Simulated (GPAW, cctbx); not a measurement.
## What do these deviations say about the bonding?

RbCdF3, Pm-3m (no. 221), a = 4.4615 Å, b = 4.4615 Å, c = 4.4615 Å, α = 90.00°, β = 90.00°, γ = 90.00°.

```
atom  mult.    x    y    z
 Cd1      1  1/2  1/2  1/2
 Rb1      1    0    0    0
  F1      3    0  1/2  1/2
```

The structure was built from the perovskite structure type, with a starting volume within about 10 % of a database entry's, and then relaxed; it need not be the stable form.

Absolute values of the static structure factors of the conventional cell from DFT (PBE, GPAW) against free spherical atoms, in electrons:

| hkl | d (Å) | free atoms | crystal |
| --- | --- | --- | --- |
| 010 | 4.462 | 18.87 | 18.90 |
| 011 | 3.155 | 65.33 | 64.95 |
| 111 | 2.576 | 10.70 | 11.40 |
| 020 | 2.231 | 84.47 | 85.11 |
| 021 | 1.995 | 14.58 | 14.84 |
| 121 | 1.821 | 55.30 | 55.37 |
| 022 | 1.577 | 71.22 | 71.42 |
| 122 | 1.487 | 12.00 | 12.13 |
| 030 | 1.487 | 12.00 | 12.13 |
| 031 | 1.411 | 49.50 | 49.58 |

**Question.** Which way does charge move, and which reflections show it best?

Project each element's phase sum on the total phase. At low angle |F| should rise if density moves to atoms that scatter in phase and fall if it moves to atoms that scatter against it.

| hkl | Cd in phase | Rb in phase | F in phase | change (e) | (%) |
| --- | --- | --- | --- | --- | --- |
| 010 | +1.0 | -1.0 | +1.0 | +0.03 | +0.2 |
| 011 | +1.0 | +1.0 | -1.0 | -0.38 | -0.6 |
| 111 | -1.0 | +1.0 | +3.0 | +0.71 | +6.6 |
| 020 | +1.0 | +1.0 | +3.0 | +0.64 | +0.8 |
| 021 | +1.0 | -1.0 | +1.0 | +0.25 | +1.7 |
| 121 | +1.0 | +1.0 | -1.0 | +0.07 | +0.1 |
| 022 | +1.0 | +1.0 | +3.0 | +0.20 | +0.3 |
| 122 | +1.0 | -1.0 | +1.0 | +0.12 | +1.0 |

Low-angle reflections that set elements apart and change by more than 0.05 e: 011, 111, 021 and 121. The real-space density gives Voronoi charges Cd +0.48, Rb +0.18, F -0.22 e. The signs that these charges predict hold for 011 and 111 and fail for 021 and 121, so the simple rule can't give the direction here. The reflections see the density near the nuclei and the atoms' change of size and shape; Voronoi cells count what crosses the midplanes.

Measured cost of the runs behind these results (RbCdF3), on shared hosts:

| program | run | level | atoms | k-mesh | cutoff | hardware | wall time |
| --- | --- | --- | --- | --- | --- | --- | --- |
| GPAW | relaxation | PBE | 5 | 3×3×3 | 900 eV | 4 MPI ranks of AMD EPYC 7B13 (Zen 3) | 25 s |
| GPAW | SCF and density | PBE | 5 | 4×4×4 | 550 eV | 4 MPI ranks of AMD EPYC 7B13 (Zen 3) | 9.7 s |
| cctbx | structure factors | – | – | – | – | 1 thread of AMD EPYC 7B13 (Zen 3) | 0.43 s |

Each time is that of one step. Some steps read the files of earlier runs, which need not all be listed here.

[Outputs are excerpts: Python notices, other lines and further rows are left out; steps that failed or that the build refused (PBEsol, TPSS) are not shown.]

[Logs are printed without paths, hosts, clocks, repeated set-up lines and the standing remarks that a program may print on its own settings, such as how far it seeks lower states.]
